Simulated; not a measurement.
**RhI3 bilayer (AB) in a perpendicular field**

Wanted: the out-of-plane response of the RhI3 bilayer (AB). A positive field points along +c.

Program: an electronic-structure code. Level of theory: plane-wave DFT, PBE-D3(BJ), built-in PAW. Results are calculated unless marked as measured.

### 1. Starting point

The cell holds 16 atoms: 12 I and 4 Rh. Its edges and angles: a = 6.976 Å, b = 6.976 Å, c = 50.363 Å, α = 90.0°, β = 90.0°, γ = 120.0°. Regions: layer 1: RhI3, 8 atoms (6 I and 2 Rh); layer 2: RhI3, 8 atoms (6 I and 2 Rh). Vacuum lies along c.

### 2. Relaxation

The starting cell is a guess, so the in-plane lattice and the atoms are relaxed first, with the slab cut off from its images along the normal.

input.yaml reads:

```yaml
crystal:
  lattice:
    - [6.9765, 0.0, 0.0]
    - [-3.48825, 6.0418262295, 0.0]
    - [0.0, 0.0, 50.3625679983]
  atoms:
    - { symbol: I, position: [0.64, 0.0, 0.4040699434] }
    - { symbol: I, position: [0.0, 0.64, 0.4040699434] }
    - { symbol: I, position: [0.36, 0.36, 0.4040699434] }
    - { symbol: Rh, position: [0.3333333333, 0.6666666667, 0.4356537578] }
    - { symbol: Rh, position: [0.6666666667, 0.3333333333, 0.4356537578] }
    - { symbol: I, position: [0.36, 0.0, 0.4672375721] }
    - { symbol: I, position: [0.0, 0.36, 0.4672375721] }
    - { symbol: I, position: [0.64, 0.64, 0.4672375721] }
    - { symbol: I, position: [0.3066666667, 0.3333333333, 0.5327624279] }
    - { symbol: I, position: [0.6666666667, 0.9733333333, 0.5327624279] }
    - { symbol: I, position: [0.0266666667, 0.6933333333, 0.5327624279] }
    - { symbol: Rh, position: [0.0, 0.0, 0.5643462422] }
    - { symbol: Rh, position: [0.3333333333, 0.6666666667, 0.5643462422] }
    - { symbol: I, position: [0.0266666667, 0.3333333333, 0.5959300566] }
    - { symbol: I, position: [0.6666666667, 0.6933333333, 0.5959300566] }
    - { symbol: I, position: [0.3066666667, 0.9733333333, 0.5959300566] }
  periodic: [true, true, false]
kpoints:
  mp_grid: { grid: [6, 6, 1] }
hamiltonian:
  xc: pbe
  dispersion: d3bj
scf:
  occupations: { method: fermi_dirac, width: 0.05 }
  convergence: { dr2_threshold: 1.0e-09 }
relax:
  f_tol: 0.004
  max_steps: 90
  cell: {}
output:
  write_potential: true
  write_density: true
  volumetric_format: npy
```

Run with:

```sh
> dft run input.yaml --threads 8 --pin off --max-ram 12288MiB --backend cpu --events-out ev --progress --plain --runs-dir out
```

Numbers of over 12 decimals in the logs are rounded to 6 here.

The program printed:

```text
Warning: relax.cell: scf.convergence.dr2_threshold = 1e-9 eV is looser than the 4.13846710606e-10 eV advised for a relaxation that steers and ends on the stress (1e-10 eV for each atom of the cell: 16, times the square of relax.cell.stress_2d_tol = 0.05 N/m over 19.7 Å (the atoms' height at the walk's start and 5 Å past either face), 2.543e-2 GPa, over a crystal's default 0.05). What an SCF threshold leaves in a stress goes as its square root, and in the free energy as the threshold itself, and one threshold admits the most on a small cell: [figures from the program's tests cut] Set scf.convergence.dr2_threshold to 4.13846710606e-10 eV or tighter. [rest of the remark cut]
Engine: dft, x86_64-unknown-linux-gnu
Pseudopotentials: kind: paw
Pseudopotential: I, paw, valence charge 17, recommended cutoff 420 eV (normal), I.paw
Pseudopotential: Rh, paw, valence charge 17, recommended cutoff 420 eV (normal), Rh.paw
Functional definition: PBE
  parameter kappa = 0.804
  parameter beta = 0.066725
  exchange = pbe_x(kappa = kappa, mu = beta*pi^2/3)
  correlation = pbe_c(beta = beta)
Crystal: 16 atoms, lattice volume = 2122.823 Å³
Basis set: ecut = 420 eV, 41515 PW (Γ), exchange–correlation on 96×96×720 points (8 copies of the dense FFT grid, shifted against one another)
Bands: 164, of which v1, the nominal top of the filled ones, is band 136 counted from 1 (135 counted from 0)
Symmetry: 6 space group operations
Space group: P-3 (ITA 147), of the structure as read, at distance tolerance 1.3e-4 Å
k-points: 8 of 36
Non-local potential: I, projectors of the file, l = 0: 2, l = 1: 2, l = 2: 2, l = 3: 2
Non-local potential: Rh, projectors of the file, l = 0: 3, l = 1: 2, l = 2: 2, l = 3: 1
PAW form: soft (Blöchl's): semilocal exchange-correlation on the pseudo side does not see the compensation charge
PAW one-centre angular grid: I, 590 points (default); XC on 64 Gauss nodes
PAW one-centre angular grid: Rh, 590 points (default); XC on 64 Gauss nodes
Initial density: superposition of atomic densities (neutral atoms: chi_scale 0, normalization atom), corrected by the library's trained network
Initial wavefunctions: pseudopotential atomic-orbital guess
Functional: x = pbe(κ = 0.804, μ = 0.219515), c = pbe(β = 0.066725)
SCF iter   1: F=—  HF=-115775.222311 eV  |F-HF|=—  |Δ(HF+E_count)|=         —  Δρ=1.21e-3  dr2=1.70e-2  ethr=1.77e-3  ⟨swp⟩=13.0  Hψ=7891  notcnv=0  defer=95
preconditioner: auto → Resta (q_TF=auto, 1.937 Å⁻¹)  ε∞=2.0  [insulator: Δε(μ)=0.985 eV  Ē_g=8.900 eV  σ=0.050 eV  W_gap=1.00  n_scr=258 (ndim 8)  ℏωp=8.8 eV  f_vac=0.732  D(μ)=0.00/eV (n_scr^D=0)  ε∞_Penn≈2.0  vacuum switching on, ρ_ref=5.7e-3 e/Å³]
SCF iter   2: F=—  HF=-115775.218537 eV  |F-HF|=—  |Δ(HF+E_count)|=   3.77e-3  Δρ=6.10e-4  dr2=1.16e-2  ethr=6.25e-6  ⟨swp⟩=4.1  Hψ=3586  notcnv=0  defer=117
SCF iter   3: F=—  HF=-115775.220919 eV  |F-HF|=—  |Δ(HF+E_count)|=   2.38e-3  Δρ=7.16e-4  dr2=2.44e-2  ethr=4.26e-6  ⟨swp⟩=2.0  Hψ=2317  notcnv=0  defer=117
SCF iter   4: F=—  HF=-115775.218966 eV  |F-HF|=—  |Δ(HF+E_count)|=   1.95e-3  Δρ=1.41e-4  dr2=4.59e-4  ethr=4.26e-6  ⟨swp⟩=3.0  Hψ=1871  notcnv=0  defer=117
SCF iter   5: F=—  HF=-115775.219072 eV  |F-HF|=—  |Δ(HF+E_count)|=   1.06e-4  Δρ=1.08e-4  dr2=4.83e-4  ethr=1.69e-7  ⟨swp⟩=3.0  Hψ=2137  notcnv=0  defer=117
SCF iter   6: F=—  HF=-115775.219066 eV  |F-HF|=—  |Δ(HF+E_count)|=   5.82e-6  Δρ=2.89e-5  dr2=2.09e-5  ethr=1.69e-7  ⟨swp⟩=2.1  Hψ=1443  notcnv=0  defer=117
SCF iter   7: F=—  HF=-115775.219146 eV  |F-HF|=—  |Δ(HF+E_count)|=   8.00e-5  Δρ=1.03e-5  dr2=1.04e-5  ethr=7.69e-9  ⟨swp⟩=3.0  Hψ=2081  notcnv=0  defer=117
SCF iter   8: F=—  HF=-115775.219149 eV  |F-HF|=—  |Δ(HF+E_count)|=   2.85e-6  Δρ=1.15e-5  dr2=4.43e-6  ethr=3.84e-9  ⟨swp⟩=3.0  Hψ=1727  notcnv=0  defer=117
SCF iter   9: F=—  HF=-115775.219150 eV  |F-HF|=—  |Δ(HF+E_count)|=   7.73e-7  Δρ=3.00e-6  dr2=1.24e-7  ethr=1.63e-9  ⟨swp⟩=2.5  Hψ=1738  notcnv=0  defer=117
SCF iter  10: F=—  HF=-115775.219150 eV  |F-HF|=—  |Δ(HF+E_count)|=   4.06e-7  Δρ=1.41e-6  dr2=6.09e-8  ethr=4.57e-11  ⟨swp⟩=3.0  Hψ=2090  notcnv=0  defer=117
SCF iter  11: F=-115775.219150 eV  HF=-115775.219150 eV  |F-HF|=1.83e-8  |Δ(HF+E_count)|=   3.66e-8  Δρ=2.30e-7  dr2=7.66e-10  ethr=1.00e-12  ⟨swp⟩=10.1  Hψ=10012  notcnv=0
SCF 1 converged in 11 iterations: F = -115775.219150 eV  dr2 = 7.66e-10
  greatest PAW one-centre occupation: 1.000 electrons in one spin orbital (limit 2), on the Rh atom at site 11 (counted from 0), in its partial waves of l = 0
relax step   1: F+E_penalty+E_count = -115775.21915022 eV  Δ(F+E_penalty+E_count) = +0.000e0 eV  max|allowed force component| = 6.815e-1 eV/Å  Δτ_max = 0.0000 Å  P = -4.467 N/m  Ω = 2122.823 Å³  fix = [c, alpha, beta]  reactions: c -0.000 N/m  (11 SCF iters, accepted)
Crystal: 16 atoms, lattice volume = 2061.615 Å³
Basis set: ecut = 420 eV, 40333 PW (Γ), exchange–correlation on 96×96×720 points (8 copies of the dense FFT grid, shifted against one another)
Initial density: handed on by an earlier stage of this run
Initial wavefunctions: those handed on with the density
iter 1 solved again at ethr=1.12e-4 eV; its pass at ethr=3.10e-3 eV (dr2=3.06e-1 eV) is discarded
SCF iter   1: F=—  HF=-115775.492041 eV  |F-HF|=—  |Δ(HF+E_count)|=         —  Δρ=5.69e-3  dr2=2.96e-1  ethr=1.12e-4  ⟨swp⟩=8.8  Hψ=8059  notcnv=0  defer=10
preconditioner: auto → Resta (q_TF=auto, 1.947 Å⁻¹)  ε∞=1.9  [insulator: Δε(μ)=1.215 eV  Ē_g=9.294 eV  σ=0.050 eV  W_gap=1.00  n_scr=258 (ndim 8)  ℏωp=9.0 eV  f_vac=0.740  D(μ)=0.00/eV (n_scr^D=0)  ε∞_Penn≈1.9  vacuum switching on, ρ_ref=6.3e-3 e/Å³]
SCF iter   2: F=—  HF=-115775.451704 eV  |F-HF|=—  |Δ(HF+E_count)|=   4.03e-2  Δρ=2.73e-3  dr2=1.27e-1  ethr=1.09e-4  ⟨swp⟩=5.9  Hψ=3068  notcnv=0  defer=26
SCF iter   3: F=—  HF=-115775.469790 eV  |F-HF|=—  |Δ(HF+E_count)|=   1.81e-2  Δρ=2.50e-3  dr2=2.43e-1  ethr=4.68e-5  ⟨swp⟩=5.4  Hψ=3255  notcnv=0  defer=46
SCF iter   4: F=—  HF=-115775.441036 eV  |F-HF|=—  |Δ(HF+E_count)|=   2.88e-2  Δρ=4.96e-4  dr2=4.15e-3  ethr=4.68e-5  ⟨swp⟩=2.9  Hψ=2023  notcnv=0  defer=78
SCF iter   5: F=—  HF=-115775.441951 eV  |F-HF|=—  |Δ(HF+E_count)|=   9.15e-4  Δρ=4.55e-4  dr2=8.44e-3  ethr=1.53e-6  ⟨swp⟩=3.5  Hψ=2782  notcnv=0  defer=78
SCF iter   6: F=—  HF=-115775.441125 eV  |F-HF|=—  |Δ(HF+E_count)|=   8.26e-4  Δρ=1.04e-4  dr2=2.17e-4  ethr=1.53e-6  ⟨swp⟩=3.0  Hψ=1773  notcnv=0  defer=78
SCF iter   7: F=—  HF=-115775.441168 eV  |F-HF|=—  |Δ(HF+E_count)|=   4.30e-5  Δρ=7.62e-5  dr2=3.20e-4  ethr=7.96e-8  ⟨swp⟩=3.0  Hψ=2663  notcnv=0  defer=78
[...]
relax step   6: F+E_penalty+E_count = -115775.84769889 eV  Δ(F+E_penalty+E_count) = -3.551e-4 eV  max|allowed force component| = 1.893e-3 eV/Å  Δτ_max = 0.0094 Å  P = -0.001 N/m  Ω = 2007.844 Å³  energy of the carried Pulay correction = +5.446e-3 eV  fix = [c, alpha, beta]  reactions: c -0.000 N/m  (10 SCF iters, accepted)
[...]
relax step   7: F+E_penalty+E_count = -115775.84778778 eV  Δ(F+E_penalty+E_count) = -8.889e-5 eV  max|allowed force component| = 2.365e-3 eV/Å  Δτ_max = 0.0065 Å  P = +0.009 N/m  Ω = 2006.997 Å³  energy of the carried Pulay correction = +5.487e-3 eV  fix = [c, alpha, beta]  reactions: c +0.000 N/m  (10 SCF iters, accepted)
Initial wavefunctions: pseudopotential atomic-orbital guess (no wavefunctions were taken with the density)
iter 1 solved again at ethr=1.57e-6 eV; its pass at ethr=3.10e-3 eV (dr2=4.26e-3 eV) is discarded
SCF iter   1: F=—  HF=-115775.842233 eV  |F-HF|=—  |Δ(HF+E_count)|=         —  Δρ=4.50e-5  dr2=6.37e-6  ethr=1.57e-6  ⟨swp⟩=9.6  Hψ=12064  notcnv=0  defer=8
eigensolver tolerance schedule: the retry pair's looser diagonalisation over-reported the residual by 668.12 of it (diagonalisation noise at 0.51 of the residual, at the tolerance the schedule requests for it); recorded, not acted on — ethr = c·dr2/N_el stays at c = 1.0e-1
preconditioner: auto → Resta (q_TF=auto, 1.955 Å⁻¹)  ε∞=2.0  [insulator: Δε(μ)=1.072 eV  Ē_g=9.209 eV  σ=0.050 eV  W_gap=1.00  n_scr=258 (ndim 8)  ℏωp=9.1 eV  f_vac=0.737  D(μ)=0.00/eV (n_scr^D=0)  ε∞_Penn≈2.0  vacuum switching on, ρ_ref=6.2e-3 e/Å³]
SCF iter   2: F=—  HF=-115775.841866 eV  |F-HF|=—  |Δ(HF+E_count)|=   3.67e-4  Δρ=2.10e-5  dr2=1.99e-6  ethr=2.34e-9  ⟨swp⟩=4.4  Hψ=3951  notcnv=0  defer=6
SCF iter   3: F=—  HF=-115775.841868 eV  |F-HF|=—  |Δ(HF+E_count)|=   1.76e-6  Δρ=1.18e-5  dr2=4.62e-6  ethr=7.30e-10  ⟨swp⟩=4.0  Hψ=2963  notcnv=0  defer=6
SCF iter   4: F=—  HF=-115775.841867 eV  |F-HF|=—  |Δ(HF+E_count)|=   3.85e-7  Δρ=4.02e-6  dr2=1.59e-7  ethr=7.30e-10  ⟨swp⟩=2.6  Hψ=2496  notcnv=0  defer=6
SCF iter   5: F=—  HF=-115775.841867 eV  |F-HF|=—  |Δ(HF+E_count)|=   2.84e-8  Δρ=1.42e-6  dr2=9.94e-9  ethr=5.84e-11  ⟨swp⟩=3.0  Hψ=2213  notcnv=0  defer=6
SCF iter   6: F=—  HF=-115775.841867 eV  |F-HF|=—  |Δ(HF+E_count)|=   1.64e-8  Δρ=6.26e-7  dr2=1.23e-8  ethr=3.66e-12  ⟨swp⟩=3.1  Hψ=2793  notcnv=0  defer=6
SCF iter   7: F=—  HF=-115775.841867 eV  |F-HF|=—  |Δ(HF+E_count)|=  3.78e-10  Δρ=2.63e-7  dr2=1.85e-9  ethr=3.66e-12  ⟨swp⟩=3.1  Hψ=1877  notcnv=0  defer=6
SCF iter   8: F=-115775.841867 eV  HF=-115775.841867 eV  |F-HF|=1.25e-9  |Δ(HF+E_count)|=  4.66e-10  Δρ=7.86e-8  dr2=1.36e-10  ethr=1.00e-12  ⟨swp⟩=28.1  Hψ=11242  notcnv=0
SCF 8 converged in 8 iterations: F = -115775.841867 eV  dr2 = 1.36e-10
relax step   8: F+E_penalty+E_count = -115775.84186740 eV  Δ(F+E_penalty+E_count) = +5.920e-3 eV  max|allowed force component| = 2.349e-3 eV/Å  Δτ_max = 0.0000 Å  P = +0.013 N/m  Ω = 2006.997 Å³  fix = [c, alpha, beta]  reactions: c +0.000 N/m  stress off target by 1.28e-2 N/m on what of the cell is left free  SCF on the basis re-selected at this cell (its energy is not comparable with the rows above)  (8 SCF iters)
basis re-selected at this cell: Δ(F+E_penalty+E_count) = +5.920e-3 eV, ΔP = +0.004 N/m vs the last step (what re-selecting the basis moved, of the pressure what is left beyond the Pulay correction that the steps carried, after the strain that the cell walked since its last selection, with what the two solves' SCF thresholds leave and, on support functions, any second-order correction that the steps lacked; it is no m [...]
SCF converged after 8 iterations
Free energy (F): -115775.841867 eV
Harris-Foulkes:  -115775.841867 eV  (|F-HF|=1.25e-9)
Internal energy: -115775.841838 eV  (E = F + TS)
E sigma→0 (E₀):  -115775.841853 eV
Entropy (-TS):   -0.000030 eV (-0.002 meV/atom)
Fermi energy:    -4.901332 eV
--- Per-component energies (eV) ---
  E_band       = -9112.133117
  E_kinetic    = 4566.055945
  E_local      = -1479567.007631  (includes V_loc(G=0)·N_el)
  E_nonlocal   = 332.121464
  E_hartree    = 737145.861588
  E_xc         = -2421.741890
  E_vxc        = -2653.894822  (∫ρ·V_xc dr)
  E_paw        = -72142.622039  (= ΣΔE_a)
  E_vpaw       = -6081.133439  (= ΣTr[D̂ρ^β])
  E_aug_tail   = 0.003376  (compensation charges beyond the density's cutoff)
  E_ewald      = 696316.611492
  E_disp       = -5.124142  (pairwise vdW)
  E_smearing   = -0.000030  (= −TS)
  E_closure    = 0.000000  (closes the sum)
  Σ components = -115775.841867   (vs F -115775.841867, Δ=0.00e0)
--- Forces (eV/Å), atoms counted from 1 ---
  atom   1  I      0.00040308     0.00031922     0.00006604
  atom   2  I     -0.00047799     0.00018947     0.00006604
  atom   3  I      0.00007491    -0.00050869     0.00006604
  atom   4  Rh    -0.00000000    -0.00000000    -0.00234888
  atom   5  Rh     0.00000000    -0.00000000    -0.00176643
  atom   6  I      0.00025976    -0.00058856     0.00165203
  atom   7  I      0.00037983     0.00051924     0.00165203
  atom   8  I     -0.00063959     0.00006932     0.00165203
  atom   9  I     -0.00025976     0.00058856    -0.00165203
  atom  10  I     -0.00037983    -0.00051924    -0.00165203
  atom  11  I      0.00063959    -0.00006932    -0.00165203
  atom  12  Rh    -0.00000000     0.00000000     0.00176643
  atom  13  Rh     0.00000000     0.00000000     0.00234888
  atom  14  I     -0.00040308    -0.00031922    -0.00006604
  atom  15  I      0.00047799    -0.00018947    -0.00006604
  atom  16  I     -0.00007491     0.00050869    -0.00006604
  max |Σ_I F_I| component: 5.96e-19 eV/Å
--- 2D stress c σ (N/m, compression-positive) ---
        0.012810       0.000000       0.000000
       -0.000000       0.012810       0.000000
        0.000000       0.000000       0.000000
  P = ½ c Tr σ = 0.0128 N/m
--- Band table (eV; the first three rows and the last of 8) ---
  k-point 0: bands = [... 132 lower, -5.6734, -5.6734, -5.6143, -5.6143, -4.3530, -4.3530, -4.1427, -4.1427, ... 24 higher]
  k-point 1: bands = [... 132 lower, -5.7428, -5.6002, -5.5629, -5.5536, -4.3464, -4.3011, -4.1387, -4.1253, ... 24 higher]
  k-point 2: bands = [... 132 lower, -5.8586, -5.6544, -5.5284, -5.4603, -4.3307, -4.2079, -4.1294, -4.0684, ... 24 higher]
  k-point 7: bands = [... 132 lower, -5.7899, -5.6896, -5.6896, -5.5250, -4.2383, -4.2383, -4.0475, -3.9434, ... 24 higher]
  the weakly bound empty levels are not read free of the cell's end (no_gap_told)
--- Relaxed structure (7 steps of the walk, 7 accepted, 1 SCFs on fresh bases) ---
  F+E_penalty+E_count = -115775.84186740 eV   max|allowed force component| = 2.349e-3 eV/Å   (the final SCF, on the basis selected at the relaxed cell)
  cell:  # Å, volume = 2006.9972 Å³
    - [6.783505, 2.2800173570503626e-18, 0.0]
    - [-3.391752, 5.874688, 0.0]
    - [0.0, 0.0, 50.3625679983]
  atoms:
    - { symbol: I, position: [0.647105, -0.00122088, 0.406917] }
    - { symbol: I, position: [0.00122088, 0.648326, 0.406917] }
    - { symbol: I, position: [0.351674, 0.352895, 0.406917] }
    - { symbol: Rh, position: [0.333333, 0.666667, 0.437231] }
    - { symbol: Rh, position: [0.666667, 0.333333, 0.436876] }
    - { symbol: I, position: [0.350352, 0.00178089, 0.466865] }
    - { symbol: I, position: [-0.00178089, 0.348571, 0.466865] }
    - { symbol: I, position: [0.651429, 0.649648, 0.466865] }
    - { symbol: I, position: [0.316315, 0.331552, 0.533135] }
    - { symbol: I, position: [0.668448, 0.984762, 0.533135] }
    - { symbol: I, position: [0.015238, 0.683685, 0.533135] }
    - { symbol: Rh, position: [-1.726767290973989e-17, 2.487838930882977e-17, 0.563124] }
    - { symbol: Rh, position: [0.333333, 0.666667, 0.562769] }
    - { symbol: I, position: [0.019561, 0.334554, 0.593083] }
    - { symbol: I, position: [0.665446, 0.685007, 0.593083] }
    - { symbol: I, position: [0.314993, 0.980439, 0.593083] }
```

Elapsed: 3 min, on 8 threads of AMD EPYC 7B13 (Zen 3), shared host; peak memory 10 GiB.

Step by step:

```tsv
step	energy less that of the first step (eV)	largest force component (eV/Å)	volume (Å³)
1	0.0000	0.6815	2122.82
2	-0.2221	0.7470	2061.61
3	-0.6118	0.0792	2037.55
4	-0.6262	0.0158	2018.59
5	-0.6282	0.0114	2005.91
6	-0.6285	0.0019	2007.84
7	-0.6286	0.0024	2007.00
8*	-0.6227	0.0023	2007.00
```

Relaxation steps marked * repeat the geometry before them on a plane-wave basis chosen anew for their cell, so energy and pressure can jump there.

The run keeps the 6 symmetry operations that it works with, so distortions that break them were not tested.

```tsv
cell as run	before	after	change
a (Å)	6.976	6.784	-2.8 %
b (Å)	6.976	6.784	-2.8 %
```

The atoms that moved most (Å, along periodic axes as changes of fractional coordinates times the final cell, across vacuum about the mean position):

```tsv
atom	dx	dy	dz	length
I14	-0.052	0.007	-0.143	0.153
I1	0.052	-0.007	0.143	0.153
I3	-0.032	-0.042	0.143	0.153
I16	0.032	0.042	-0.143	0.153
I2	-0.020	0.049	0.143	0.153
I15	0.020	-0.049	-0.143	0.153
Rh13	0.000	0.000	-0.079	0.079
Rh4	0.000	0.000	0.079	0.079
```

The lattice constant a goes from 6.976 to 6.784 Å.

(Continued in part 2 of 4.)

[Logs are printed without paths, hosts, clocks, repeated set-up lines and the standing remarks that a program may print on its own settings, such as how far it seeks lower states.]

[Hosts, paths, dates, database ids (printed as entryN), source tags and the programs' standing remarks are cut or masked in the printed files.]

[Maps of the electrostatic potential energy from the program leave out the sawtooth potential of an applied field or a dipole correction, so their vacuum need not be flat; planar profiles and work functions include it.]
